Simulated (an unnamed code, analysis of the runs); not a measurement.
# Scatterers in a linear P chain

Aim: how strongly do single defects scatter electrons in this chain?

Program: the unnamed code. Level of theory: DFT LDA, plane waves, PAW; relaxation of a chain's period, in the first sound run; inputs show where later runs differ. Results are calculated unless marked as measured.

This is a report of a sequence of runs, with most program output left out.

## 1. Starting point

The cell holds 1 atom: 1 P. Cell: a = 7.500 Å, b = 7.500 Å, c = 1.990 Å, α = 90.0°, β = 90.0°, γ = 90.0°. Vacuum lies along a and b. The structure's axis is c.

## 2. Relaxing the period

Band widths follow the bond lengths, so the chain is relaxed first. The atoms and the third cell vector are free; the box across stays fixed as vacuum. Moments are seeded so that a magnetic state can form if it lies lower. A Fermi-Dirac smearing is set since the result may be a metal. The pressure printed is a third of the stress's trace over the whole box, vacuum included; only the stress along the axis is relaxed.

File input.yaml:

```yaml
crystal:
  lattice:
    - [7.5, 0.0, 0.0]
    - [0.0, 7.5, 0.0]
    - [0.0, 0.0, 1.9902]
  atoms:
    - { symbol: P, position: [0.5, 0.5, 0.0], spin: 0.3 }
magnetization:
  spin_polarized: true
kpoints:
  mp_grid: { grid: [1, 1, 41] }
scf:
  occupations: { method: fermi_dirac, width: 0.05 }
hamiltonian:
  xc: lda
relax:
  cell: { fix: [a, b, alpha, beta, gamma] }
  max_steps: 60
```

Launch:

```console
dft run input.yaml --threads 4 --pin off --max-ram 8192MiB --backend cpu --events-out ev --progress --plain --runs-dir out
```

Run time: 1.3 s. Hardware: 4 threads of AMD EPYC 9R45, shared host; peak memory 0.38 GiB; 4.3 s of CPU time.

The steps of the relaxation:

| step | energy less that of the first step (eV) | largest force component (eV/Å) | pressure (GPa) | volume (Å³) |
| --- | --- | --- | --- | --- |
| 1 | 0.0000 | 0.0000 | 1.73 | 111.95 |
| 2 | -0.0767 | 0.0000 | 0.58 | 115.62 |
| 3 | -0.0836 | 0.0000 | -0.01 | 117.27 |
| 4 | -0.0837 | 0.0000 | 0.05 | 117.10 |
| 5* | -0.0843 | 0.0000 | 0.06 | 117.10 |

Relaxation steps marked * repeat the geometry before them on a plane-wave basis chosen anew for their cell, so energy and pressure can jump there.

| cell as run | before | after | change |
| --- | --- | --- | --- |
| c (Å) | 1.990 | 2.082 | +4.6 % |

The relaxed structure:

```xyz
1
Lattice="7.5000 0.0000 0.0000 0.0000 7.5000 0.0000 0.0000 0.0000 2.0817" Properties=species:S:1:pos:R:3
P     3.7500    3.7500    0.0000
```

This step gave:

```yaml
energy_at_zero_smearing: -724.5128 eV
cell_length_along_the_wire: 2.082 Å
```

The cell's length comes to 2.082 Å with no moment.

## 3. The perfect wire

This step: DFT LDA, plane waves, PAW; channels and complex bands of a perfect chain (unnamed code).

At the relaxed period the Bloch states of the perfect chain are found at each energy: those that move forward count the open channels, and those that decay describe how a disturbance dies away inside the wire itself. An energy step of 0.035 eV is under the 0.039 eV that the program asks for its thermal average at 300 K.

File input.yaml:

```yaml
crystal:
  lattice:
    - [7.5, 0.0, 0.0]
    - [0.0, 7.5, 0.0]
    - [0.0, 0.0, 2.0817367986]
  atoms:
    - { symbol: P, position: [0.5, 0.5, 0.0] }
kpoints:
  mp_grid: { grid: [1, 1, 39] }
scf:
  occupations: { method: fermi_dirac, width: 0.05 }
hamiltonian:
  xc: lda
output:
  transmission:
    e_range: [-2, 2]
    de: 0.035
    kmesh: [1, 1]
    reduced_basis: true
    leads: [[0, 0]]
```

Run time: 2 s. Hardware: 4 threads; peak memory 0.45 GiB.

This step gave:

```yaml
energy_at_zero_smearing: -724.5082 eV
channels_at_the_energy_nearest_the_fermi_level_one_spin: 3
conductance_of_the_lead_as_this_run_defines_it: 3.000 G₀
band_gap: 0 eV
```

The open channels of the lead, one spin stays at 3 for energy from -2 to 1.99 eV.

The slowest values at each energy, most degenerate partners merged, listed up to 1.5 1/Å. Im kz of the slowest decaying states against energy, zero at the Fermi level:

| energy (eV) | decay 1 (Å⁻¹) | decay 2 (Å⁻¹) | decay 3 (Å⁻¹) | decay 4 (Å⁻¹) |
| --- | --- | --- | --- | --- |
| -2.000 | 1.25 | 1.41 | 1.49 | - |
| -1.790 | 1.23 | 1.39 | 1.47 | - |
| -1.615 | 1.21 | 1.37 | 1.45 | - |
| -1.405 | 1.18 | 1.35 | 1.44 | - |
| -1.195 | 1.16 | 1.33 | 1.42 | - |
| -0.985 | 1.14 | 1.31 | 1.40 | 1.48 |
| -0.810 | 1.12 | 1.29 | 1.38 | 1.47 |
| -0.600 | 1.09 | 1.27 | 1.36 | 1.45 |
| -0.390 | 1.07 | 1.25 | 1.34 | 1.43 |
| -0.215 | 1.04 | 1.23 | 1.32 | 1.41 |
| -0.005 | 1.02 | 1.21 | 1.30 | 1.39 |
| 0.205 | 0.989 | 1.18 | 1.28 | 1.37 |
| 0.415 | 0.960 | 1.16 | 1.26 | 1.35 |
| 0.590 | 0.936 | 1.14 | 1.24 | 1.33 |
| 0.800 | 0.905 | 1.11 | 1.21 | 1.31 |
| 1.010 | 0.874 | 1.09 | 1.19 | 1.29 |
| 1.185 | 0.847 | 1.07 | 1.17 | 1.27 |
| 1.395 | 0.813 | 1.04 | 1.15 | 1.25 |
| 1.605 | 0.777 | 1.02 | 1.12 | 1.23 |
| 1.815 | 0.740 | 0.988 | 1.10 | 1.20 |

By hand: the program gives 4.1323 × 10^14 S/m² over the cell's cross-section of 56.25 Å² = 5.625 × 10^-19 m², so one cell conducts 2.324 × 10^-4 S. Divided by G0 = 2e²/h = 7.748 × 10^-5 S this is 3.00 G0, a resistance of 4.30 kΩ.

At the computed energy nearest the Fermi level there are 3 channels a spin, and the thermal average gives 3.00 G₀.

## 4. Relaxing the junction, 16 atoms, spin none, defect one P replaced by Rb

This step: DFT LDA, plane waves, PAW; relaxation of a junction in a chain, ends held (unnamed code).

System of this step: linear P chain, one P replaced by Rb. The cell holds 16 atoms: 15 P and 1 Rb. Its edges and angles: a = 7.500 Å, b = 7.500 Å, c = 35.342 Å, α = 90.0°, β = 90.0°, γ = 90.0°. Regions: held atoms, 7 atoms (7 P); free atoms, 9 atoms (8 P and 1 Rb). Vacuum lies along a and b. The structure's axis is c.

9 atoms at the defect are free to relax, while 7 stay where the perfect chain has them, so that the ends still repeat as a lead.

File input.yaml:

```yaml
crystal:
  lattice:
    - [7.5, 0.0, 0.0]
    - [0.0, 7.5, 0.0]
    - [0.0, 0.0, 35.3417887778]
  atoms:
    - { symbol: P, position: [0.5, 0.5, 0.0] }
    - { symbol: P, position: [0.5, 0.5, 0.058902983] }
    - { symbol: P, position: [0.5, 0.5, 0.117805967] }
    - { symbol: P, position: [0.5, 0.5, 0.17670895] }
    - { symbol: P, position: [0.5, 0.5, 0.235611934] }
    - { symbol: P, position: [0.5, 0.5, 0.294514917] }
    - { symbol: P, position: [0.5, 0.5, 0.353417901] }
    - { symbol: P, position: [0.5, 0.5, 0.412320884] }
    - { symbol: Rb, position: [0.5, 0.5, 0.5] }
    - { symbol: P, position: [0.5, 0.5, 0.587679116] }
    - { symbol: P, position: [0.5, 0.5, 0.646582099] }
    - { symbol: P, position: [0.5, 0.5, 0.705485083] }
    - { symbol: P, position: [0.5, 0.5, 0.764388066] }
    - { symbol: P, position: [0.5, 0.5, 0.82329105] }
    - { symbol: P, position: [0.5, 0.5, 0.882194033] }
    - { symbol: P, position: [0.5, 0.5, 0.941097017] }
kpoints:
  mp_grid: { grid: [1, 1, 2] }
scf:
  occupations: { method: fermi_dirac, width: 0.05 }
hamiltonian:
  xc: lda
relax:
  constraints: [{ sites: [0, 1, 2, 3, 13, 14, 15] }]
  f_tol: 0.03
  max_steps: 40
```

It took 11 s on 4 threads; peak memory 1.7 GiB; 40 s of CPU time.

The steps of the relaxation:

| step | energy less that of the first step (eV) | largest force component (eV/Å) |
| --- | --- | --- |
| 1 | 0.0000 | 2.8712 |
| 2 | -0.4952 | 1.0971 |
| 3 | -0.5726 | 0.4225 |
| 4 | -0.5866 | 0.3296 |
| 5 | -0.6144 | 0.2844 |
| 6 | -0.6110 | 1.1676 |
| 7 | -0.6407 | 0.1624 |
| 8 | -0.6480 | 0.0547 |
| 9 | -0.6483 | 0.0402 |
| 10 | -0.6484 | 0.0217 |

Relaxation step 6 was tried and not accepted.

Forces are held to the 16 operations that the run works with; a distortion that breaks them can't arise in this run.

The atoms that moved most (Å):

| atom | dx | dy | dz | length |
| --- | --- | --- | --- | --- |
| P6 | 0.000 | 0.000 | 0.246 | 0.246 |
| P12 | 0.000 | 0.000 | -0.246 | 0.246 |
| P7 | 0.000 | 0.000 | 0.176 | 0.176 |
| P11 | 0.000 | 0.000 | -0.176 | 0.176 |
| P13 | 0.000 | 0.000 | 0.100 | 0.100 |
| P5 | 0.000 | 0.000 | -0.100 | 0.100 |
| P8 | 0.000 | 0.000 | 0.034 | 0.034 |
| P10 | 0.000 | 0.000 | -0.034 | 0.034 |

The relaxed structure:

```cif
data_structure
_symmetry_space_group_name_H-M 'P 1'
_symmetry_Int_Tables_number 1
_cell_length_a 7.5000
_cell_length_b 7.5000
_cell_length_c 35.3418
_cell_angle_alpha 90.000
_cell_angle_beta 90.000
_cell_angle_gamma 90.000
_cell_volume 1987.98
loop_
_atom_site_label
_atom_site_type_symbol
_atom_site_fract_x
_atom_site_fract_y
_atom_site_fract_z
_atom_site_occupancy
P1 P 0.50000 0.50000 0.00000 1
P2 P 0.50000 0.50000 0.05890 1
P3 P 0.50000 0.50000 0.11781 1
P4 P 0.50000 0.50000 0.17671 1
P5 P 0.50000 0.50000 0.23278 1
P6 P 0.50000 0.50000 0.30148 1
P7 P 0.50000 0.50000 0.35841 1
P8 P 0.50000 0.50000 0.41329 1
Rb9 Rb 0.50000 0.50000 0.50000 1
P10 P 0.50000 0.50000 0.58671 1
P11 P 0.50000 0.50000 0.64159 1
P12 P 0.50000 0.50000 0.69852 1
P13 P 0.50000 0.50000 0.76722 1
P14 P 0.50000 0.50000 0.82329 1
P15 P 0.50000 0.50000 0.88219 1
P16 P 0.50000 0.50000 0.94110 1
```

Numbers from this step:

```
energy at zero smearing : -14039.7569 eV
```

The largest force component on a free atom ends at 0.022 eV/Å, under the limit of 0.03. Rb ends nearest to P at 3.06 Å and P at 3.06 Å.

## 5. The open system, 16 atoms, defect one P replaced by Rb

This step: DFT LDA, plane waves, PAW; transmission of a junction in a chain (unnamed code).

The cell is now read as a scatterer between two semi-infinite leads, named by two sites one period apart. The scattering states in its self-consistent potential are matched to the leads' states at each energy. One point across is taken, as for a wire in vacuum.

File input.yaml:

```yaml
crystal:
  lattice:
    - [7.5, 0.0, 0.0]
    - [0.0, 7.5, 0.0]
    - [0.0, 0.0, 35.3417887778]
  atoms:
    - { symbol: P, position: [0.5, 0.5, 0.0] }
    - { symbol: P, position: [0.5, 0.5, 0.058902983] }
    - { symbol: P, position: [0.5, 0.5, 0.117805967] }
    - { symbol: P, position: [0.5, 0.5, 0.17670895] }
    - { symbol: P, position: [0.5, 0.5, 0.232777776] }
    - { symbol: P, position: [0.5, 0.5, 0.3014795731] }
    - { symbol: P, position: [0.5, 0.5, 0.3584107397] }
    - { symbol: P, position: [0.5, 0.5, 0.4132947362] }
    - { symbol: Rb, position: [0.5, 0.5, 0.5] }
    - { symbol: P, position: [0.5, 0.5, 0.5867052638] }
    - { symbol: P, position: [0.5, 0.5, 0.6415892603] }
    - { symbol: P, position: [0.5, 0.5, 0.6985204269] }
    - { symbol: P, position: [0.5, 0.5, 0.767222224] }
    - { symbol: P, position: [0.5, 0.5, 0.82329105] }
    - { symbol: P, position: [0.5, 0.5, 0.882194033] }
    - { symbol: P, position: [0.5, 0.5, 0.941097017] }
kpoints:
  mp_grid: { grid: [1, 1, 4] }
scf:
  occupations: { method: fermi_dirac, width: 0.05 }
hamiltonian:
  xc: lda
output:
  transmission:
    e_range: [-2, 2]
    de: 0.035
    kmesh: [1, 1]
    reduced_basis: true
    leads: [[15, 0]]
  dos: { projected: true, e_range: [-4, 3] }
  write_potential: true
  write_density: true
  volumetric_format: npy
  elf: true
```

It took 11 s on 4 threads; peak memory 2.4 GiB; 39 s of CPU time.

Numbers from this step:

```yaml
energy_at_zero_smearing: -14039.7574 eV
transmission_at_the_energy_nearest_the_fermi_level_one_spin: 0.008811
step_of_the_lead_s_hamiltonian: 100.5 meV
conductance_of_the_junction: 0.008869 G₀
```

Transmission, one spin against energy, zero at the Fermi level:

| energy (eV) | transmission, one spin |
| --- | --- |
| -2.000 | 0.0270 |
| -1.895 | 0.0225 |
| -1.790 | 0.0186 |
| -1.685 | 0.0154 |
| -1.615 | 0.0136 |
| -1.510 | 0.0114 |
| -1.405 | 0.00958 |
| -1.300 | 0.00819 |
| -1.195 | 0.00711 |
| -1.090 | 0.00634 |
| -0.985 | 0.00592 |
| -0.915 | 0.00598 |
| -0.810 | 0.00735 |
| -0.705 | 0.0134 |
| -0.600 | 0.0326 |
| -0.495 | 0.0574 |
| -0.390 | 0.0494 |
| -0.285 | 0.0287 |
| -0.215 | 0.0197 |
| -0.110 | 0.0123 |
| -0.005 | 0.00881 |
| 0.100 | 0.00710 |
| 0.205 | 0.00626 |
| 0.310 | 0.00590 |
| 0.415 | 0.00585 |
| 0.485 | 0.00595 |
| 0.590 | 0.00629 |
| 0.695 | 0.00687 |
| 0.800 | 0.00772 |
| 0.905 | 0.00894 |
| 1.010 | 0.0107 |
| 1.115 | 0.0132 |
| 1.185 | 0.0155 |
| 1.290 | 0.0206 |
| 1.395 | 0.0285 |
| 1.500 | 0.0418 |
| 1.605 | 0.0653 |
| 1.710 | 0.109 |
| 1.815 | 0.199 |
| 1.885 | 0.318 |

The open channels of the lead, one spin stays at 3 for energy from -2 to 1.99 eV.

Projected DOS an atom over height of the atomic layer and energy from the Fermi level. Layers: P P P P P P P P Rb P P P P P P P (hydrogen named only where alone); broadened by a Gaussian of 0.15 eV, since few k-points sample the long cell.

Ten even steps from '0' (0.00 states/eV) to '9' (4.46 states/eV), each cell a mean:
```
1101100000001101
4103201101102301
1000000000000000
0000000000000000
0210200101002012
0110200101002011
1010120202021010
2121150404051121
0101040303040101
3030220101022030
1010100000001010
0210100000001012
0421310000013124
1100100000001001
4203202101202302
3235339505933532
3456337303733654
2222100000001222
1000000000000000
0000000000000000
0000000000000000
0000000000000000
```
Columns: height of the atomic layer (Å) from 0 to 33.3 (not evenly spaced); rows upwards: energy from the Fermi level (eV) from -3.98 to 1.47.

Electrostatic potential energy in the ca plane at fractional y = 0.500, with atoms of P and Rb within 0.2 Å of it. With pseudopotentials it is smooth inside the atoms' cores, unlike the true potential.

Values in eV, 11 rows by 16 columns, each cell a mean:
```
  2   2   2   2   2   2   2   1   0   0   0   1   1   2   2   2
  2   2   2   2   2   2   2   1   0  -1   0   0   1   2   2   2
  2   2   2   2   2   2   2   1  -1  -2  -2   0   1   2   2   2
 -3   0  -2   0  -2  -1  -2  -1  -2  -7  -5  -1  -2  -1  -2  -1
-40  -7 -36 -19 -36 -20 -37 -16  -6 -46 -27  -4 -32 -23 -35 -21
-65 -13 -60 -36 -60 -38 -62 -30  -8 -65 -43  -5 -55 -42 -59 -38
-24  -4 -21 -11 -22 -12 -22  -9  -4 -31 -17  -3 -19 -13 -21 -12
  0   1   0   1   0   0   0   0  -1  -5  -3   0   0   1   0   1
  2   2   2   2   2   2   2   1   0  -1  -1   0   1   2   2   2
  2   2   2   2   2   2   2   1   0   0   0   0   1   2   2   2
  2   2   2   2   2   2   1   1   0   0   0   1   1   2   2   2
```
Columns run along c (16.0 Å, from fractional 0.23 to 0.68 of the cell; values clipped at the 3rd and 97th percentile), rows up along a (7.5 Å). Atoms in or near the plane, at fractional coordinates: P at (0.23, 0.50), P at (0.30, 0.50), P at (0.36, 0.50), P at (0.41, 0.50), Rb at (0.50, 0.50), P at (0.59, 0.50), P at (0.64, 0.50).

Valence density in the ca plane at fractional y = 0.500, with atoms of P and Rb within 0.2 Å of it. It is the smooth field of the valence electrons, not physical close to the nuclei.

Ten even steps from '0' (0.0 e/Å³) to '9' (2.0 e/Å³), each cell a mean:
```
00000000000000000000000000000000000000000000
00000000000000000000000000000000000000000000
00000000000000000000000000000000000000000000
00000000000000000000000000000000000000000000
00000000000000000000000000000000000000000000
00000000000000000000000000000000000000000000
10000001100000000110000000110000001100000000
22110122211222212222100013552100012222122221
22321232333322333323210037997200123233332333
01322320134410354201310149779410131024530144
11322221234421344212310149998310132124431243
33211133322232322333210025874100123332232322
11100011111111111111100001221000011111111111
00000000000000000000000000000000000000000000
00000000000000000000000000000000000000000000
00000000000000000000000000000000000000000000
00000000000000000000000000000000000000000000
00000000000000000000000000000000000000000000
00000000000000000000000000000000000000000000
00000000000000000000000000000000000000000000
```
Columns run along c (16.0 Å, from fractional 0.23 to 0.68 of the cell), rows up along a (7.5 Å). Atoms in or near the plane, at fractional coordinates: P at (0.23, 0.50), P at (0.30, 0.50), P at (0.36, 0.50), P at (0.41, 0.50), Rb at (0.50, 0.50), P at (0.59, 0.50), P at (0.64, 0.50).

ELF in the ca plane at fractional y = 0.500, with atoms of P and Rb within 0.2 Å of it. It is the smooth field of the valence electrons, not physical close to the nuclei.

Ten even steps from '0' (0.00) to '9' (0.90), each cell a mean:
```
00000000000000000000000000000000000000000000
00000000000000000000000000000000000000000000
00000000000000000011100000000000111100000000
11000012210000001223320000000000233221000000
33200145421122122455531000000001355542212211
66421377643444444677751002331001577764444443
88742699865677666899971026775202799876677765
89964799877888888899982169998512899988888887
45875874578853788547982289779723897358863588
00686820068600487102982388128823991028830178
02775841268720598204982388449823993038950288
78964898877877888779982179999612899778887887
89853699876788777899971047997302799987778876
77632488754566555788861013553102688875556654
44311256532233333566641000110001466653333322
22100123211111112344420000000001344321111111
00000011100000000112210000000000122110000000
00000000000000000000000000000000000000000000
00000000000000000000000000000000000000000000
00000000000000000000000000000000000000000000
```
Columns run along c (16.0 Å, from fractional 0.23 to 0.68 of the cell), rows up along a (7.5 Å). Atoms in or near the plane, at fractional coordinates: P at (0.23, 0.50), P at (0.30, 0.50), P at (0.36, 0.50), P at (0.41, 0.50), Rb at (0.50, 0.50), P at (0.59, 0.50), P at (0.64, 0.50).

By hand: the program gives 1.2216 × 10^12 S/m² over the cell's cross-section of 56.25 Å² = 5.625 × 10^-19 m², so one cell conducts 6.872 × 10^-7 S. Divided by G0 = 2e²/h = 7.748 × 10^-5 S this is 0.00887 G0, a resistance of 1455 kΩ.

The conductance is 0.00887 G₀, with 3 channels a spin open in the lead. The lead's Hamiltonian steps by 100.5 meV, which the program calls too much for a lead. The largest term of the program's error estimate is 53 %.

## 6. Conductance and thermopower from T(E), 16 atoms

This step: Landauer integrals over the computed T(E), interpolated linearly between its energies (analysis of the runs above).

Conductance and thermopower are moments of T(E) over the thermal window; sliding the window along E stands for a gate that leaves T(E) rigid.

This step gave:

- conductance at 300 K, interpolated from T(E): 0.008885 G₀
- thermopower at 300 K: 19.61 μV/K
- Lorenz number over L0: 1.049

T(E) held rigid; rough near sharp steps of T(E). Conductance at 300 K against shift of the leads' level:

| shift of the leads' level (eV) | conductance at 300 K (G₀) |
| --- | --- |
| -1.65 | 0.0145 |
| -1.55 | 0.0122 |
| -1.45 | 0.0103 |
| -1.40 | 0.00955 |
| -1.30 | 0.00822 |
| -1.20 | 0.00719 |
| -1.10 | 0.00643 |
| -1.05 | 0.00617 |
| -0.95 | 0.00600 |
| -0.85 | 0.00686 |
| -0.75 | 0.0108 |
| -0.65 | 0.0229 |
| -0.60 | 0.0334 |
| -0.50 | 0.0531 |
| -0.40 | 0.0497 |
| -0.30 | 0.0321 |
| -0.20 | 0.0190 |
| -0.15 | 0.0150 |
| -0.05 | 0.0103 |
| 0.05 | 0.00790 |
| 0.15 | 0.00669 |
| 0.20 | 0.00634 |
| 0.30 | 0.00595 |
| 0.40 | 0.00587 |
| 0.50 | 0.00601 |
| 0.60 | 0.00636 |
| 0.65 | 0.00662 |
| 0.75 | 0.00731 |
| 0.85 | 0.00829 |
| 0.95 | 0.00968 |
| 1.05 | 0.0116 |
| 1.10 | 0.0129 |
| 1.20 | 0.0163 |
| 1.30 | 0.0215 |
| 1.40 | 0.0296 |
| 1.45 | 0.0354 |
| 1.55 | 0.0528 |
| 1.65 | 0.0837 |

T(E) held rigid; rough near sharp steps of T(E). The thermopower at 300 K by shift of the leads' level:

shift of the leads' level (eV), thermopower at 300 K (μV/K) and a bar from the least value:
```
    -1.65       13.0 ######################
    -1.55       12.5 ######################
    -1.45       11.9 ######################
    -1.40       11.4 ######################
    -1.30       10.5 #####################
    -1.20        9.1 #####################
    -1.10        6.9 ####################
    -1.05        5.0 ####################
    -0.95       -2.7 #################
    -0.85      -21.2 ###########
    -0.75      -48.9 ###
    -0.65      -57.1 
    -0.60      -48.0 ###
    -0.50      -13.8 ##############
    -0.40       20.3 #########################
    -0.30       37.3 ##############################
    -0.20       36.9 ##############################
    -0.15       33.1 #############################
    -0.05       23.9 ##########################
     0.05       15.7 #######################
     0.15        9.4 #####################
     0.20        6.8 ####################
     0.30        2.7 ###################
     0.40       -0.5 ##################
     0.50       -3.0 #################
     0.60       -5.3 ################
     0.65       -6.3 ################
     0.75       -8.3 ################
     0.85      -10.3 ###############
     0.95      -12.4 ##############
     1.05      -14.8 #############
     1.10      -16.0 #############
     1.20      -18.8 ############
     1.30      -21.9 ###########
     1.40      -25.6 ##########
     1.45      -27.6 #########
     1.55      -31.9 ########
     1.65      -37.0 ######
```

The two levels move by half the bias each and T(E) is held rigid. The current from the zero-bias T(E) by bias:

| bias (V) | current from the zero-bias T(E) (μA) |
| --- | --- |
| 0.000 | 0 |
| 0.100 | 0.0694 |
| 0.200 | 0.142 |
| 0.300 | 0.221 |
| 0.400 | 0.312 |
| 0.500 | 0.420 |
| 0.600 | 0.553 |
| 0.700 | 0.717 |
| 0.800 | 0.916 |
| 0.900 | 1.14 |
| 1.000 | 1.38 |
| 1.100 | 1.59 |
| 1.200 | 1.77 |
| 1.300 | 1.90 |
| 1.400 | 2.00 |
| 1.500 | 2.08 |
| 1.600 | 2.14 |
| 1.700 | 2.20 |
| 1.800 | 2.26 |
| 1.900 | 2.32 |
| 2.000 | 2.38 |

By hand, Mott's formula: S = −(π²k²T/3e) d ln T/dE, and π²k²T/3e = 7.33 μV/K × eV at 300 K. The computed T is 0.0108 at -0.075 eV and 0.00754 at +0.065 eV, so d ln T/dE ≈ -2.60 per eV and S ≈ 19.0 μV/K, against 19.6 from the integrals.

The thermopower is 19.6 μV/K. The Lorenz ratio is 1.05, where the Wiedemann-Franz law gives 1. Moving the level by up to 0.1 eV either way gives 12 to 29 μV/K.

[end of part 1 of 2]

[Logs are printed without paths, hosts, clocks, repeated set-up lines and the standing remarks that a program may print on its own settings, such as how far it seeks lower states.]

[Hosts, paths, dates, database ids (printed as entryN), source tags and the programs' standing remarks are cut or masked in the printed files.]
